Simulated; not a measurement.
Entries from a set of simulations; values are calculated unless marked as measured.

```
A hypothetical structure for CoAg2PbS4
1.0
    -2.91028    2.91028    5.56548
     2.91028   -2.91028    5.56548
     2.91028    2.91028   -5.56548
Pb Ag Co S
1 2 1 4
Direct
  0.50000 0.50000 0.00000
  0.25000 0.75000 0.50000
  0.75000 0.25000 0.50000
  0.00000 0.00000 0.00000
  0.08740 0.67039 0.00000
  0.91260 0.91260 0.58299
  0.67039 0.08740 0.00000
  0.32961 0.32961 0.41701
# method: DFT, PBE, plane-wave PAW, files of the set soft_1, scalar-relativistic, ferromagnetic start, cell and ions relaxed at zero pressure; PAW set soft_1 (and 1 further level or step)
# program: unnamed code
# settings of one run: cutoff 420 eV, 7×7×7 k-mesh, Fermi-Dirac occupations, smearing width 0.05 eV, collinear spin, PAW set soft 1, starting moments 0 0 0 2 0 0 0 0 μB
# cost: 2 runs, 2.6 min in all on 4 threads of INTEL XEON PLATINUM 8581C at 2.30GHz (Emerald Rapids), shared host (the runs of this entry)
# notes: The run is spin-polarised, with a total moment of 2.15 μB a cell (absolute 2.23). Bands cross the Fermi level, so it is a metal or semimetal at this level. Spin-orbit coupling is left out, which can matter for elements this heavy.
# space group, relaxed: I-42m
# conventional cell: a = 5.821, b = 5.821, c = 11.131 Å; α = 90.0°, β = 90.0°, γ = 90.0°
# volume per atom: 23.57 Å³ (guess 22.40)
# total moment: 2.15 μB in the cell of 8 atoms
```

[Logs are printed without paths, hosts, clocks, repeated set-up lines and the standing remarks that a program may print on its own settings, such as how far it seeks lower states.]

[Hosts, paths, dates, database ids (printed as entryN), source tags and the programs' standing remarks are cut or masked in the printed files.]
